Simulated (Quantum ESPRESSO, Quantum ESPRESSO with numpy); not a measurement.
Computed results, one entry a study.

### Carriers in Li3SF (invented, antiperovskite type)

It takes space group Pm-3m (No. 221, cubic). Conventional cell: a = 4.463 Å, b = 4.463 Å, c = 4.463 Å, α = 90.00°, β = 90.00°, γ = 90.00°. F has 12 Li at 3.16 Å nearest. S has 6 Li at 2.23 Å nearest. Li has 2 S at 2.23 Å nearest. Farther neighbours and most contacts between anions are not listed.

```xyz
5
Lattice="4.4631 0.0000 0.0000 0.0000 4.4631 0.0000 0.0000 0.0000 4.4631" Properties=species:S:1:pos:R:3 pbc="T T T"
F     0.0000    0.0000    0.0000
S     2.2315    2.2315    2.2315
Li    2.2315    2.2315    0.0000
Li    2.2315    0.0000    2.2315
Li    0.0000    2.2315    2.2315
```

```yaml
method: DFT PBEsol, scalar-relativistic, plane waves, GBRV ultrasoft pseudopotentials
program: Quantum ESPRESSO 7.5 and Quantum ESPRESSO with numpy post-processing
settings_of_one_run: cutoff 45 Ry, 4×4×4 k-mesh, fixed occupations, SCF threshold 1.00e-11 Ry
cost: 6 runs, 2.4 min in all on 4 MPI ranks of Intel Xeon Platinum 8559C (Emerald Rapids), shared host (the runs of this entry)
notes: The structure was built from a prototype and need not be the compound’s stable phase. Semilocal functionals usually give gaps that are too small, and light masses that are too light along with them. The structure was built on a prototype and is not known to exist; its stability against other structures was not tested. A zone-centre mode is imaginary: this structure is unstable and would distort.
gap: 3.898 eV, indirect
valence_band_maximum: M
conduction_band_minimum: Γ
electron_masses_m: 0.514, 0.514, 0.514
hole_valleys: 3
hole_masses_along_100_from_the_top_branch_down_m: 2.3, 2.3
hole_masses_along_111_from_the_top_branch_down_m: 3.84, 1.21
seebeck_coefficient_at_300_k_n_type_1e19_cm_minus3_x_y_z: -219, -219, -219 µV/K
seebeck_coefficient_at_300_k_p_type_1e19_cm_minus3_x_y_z: 574, 574, 574 µV/K
```

Li3SF (invented, antiperovskite type) has an indirect gap of 3.90 eV at this level, from M to Γ, with conductivity masses of 0.51 mₑ (from the curvature) for electrons and 2.3 mₑ (thermal average) for holes. The conduction valley is nearly isotropic.

[Launcher and loader lines and one remark on files are left out of these logs.]

[Logs are printed without paths, hosts, clocks, repeated set-up lines and the standing remarks that a program may print on its own settings, such as how far it seeks lower states.]

[Hosts, paths, dates, database ids (printed as entryN), source tags and the programs' standing remarks are cut or masked in the printed files.]
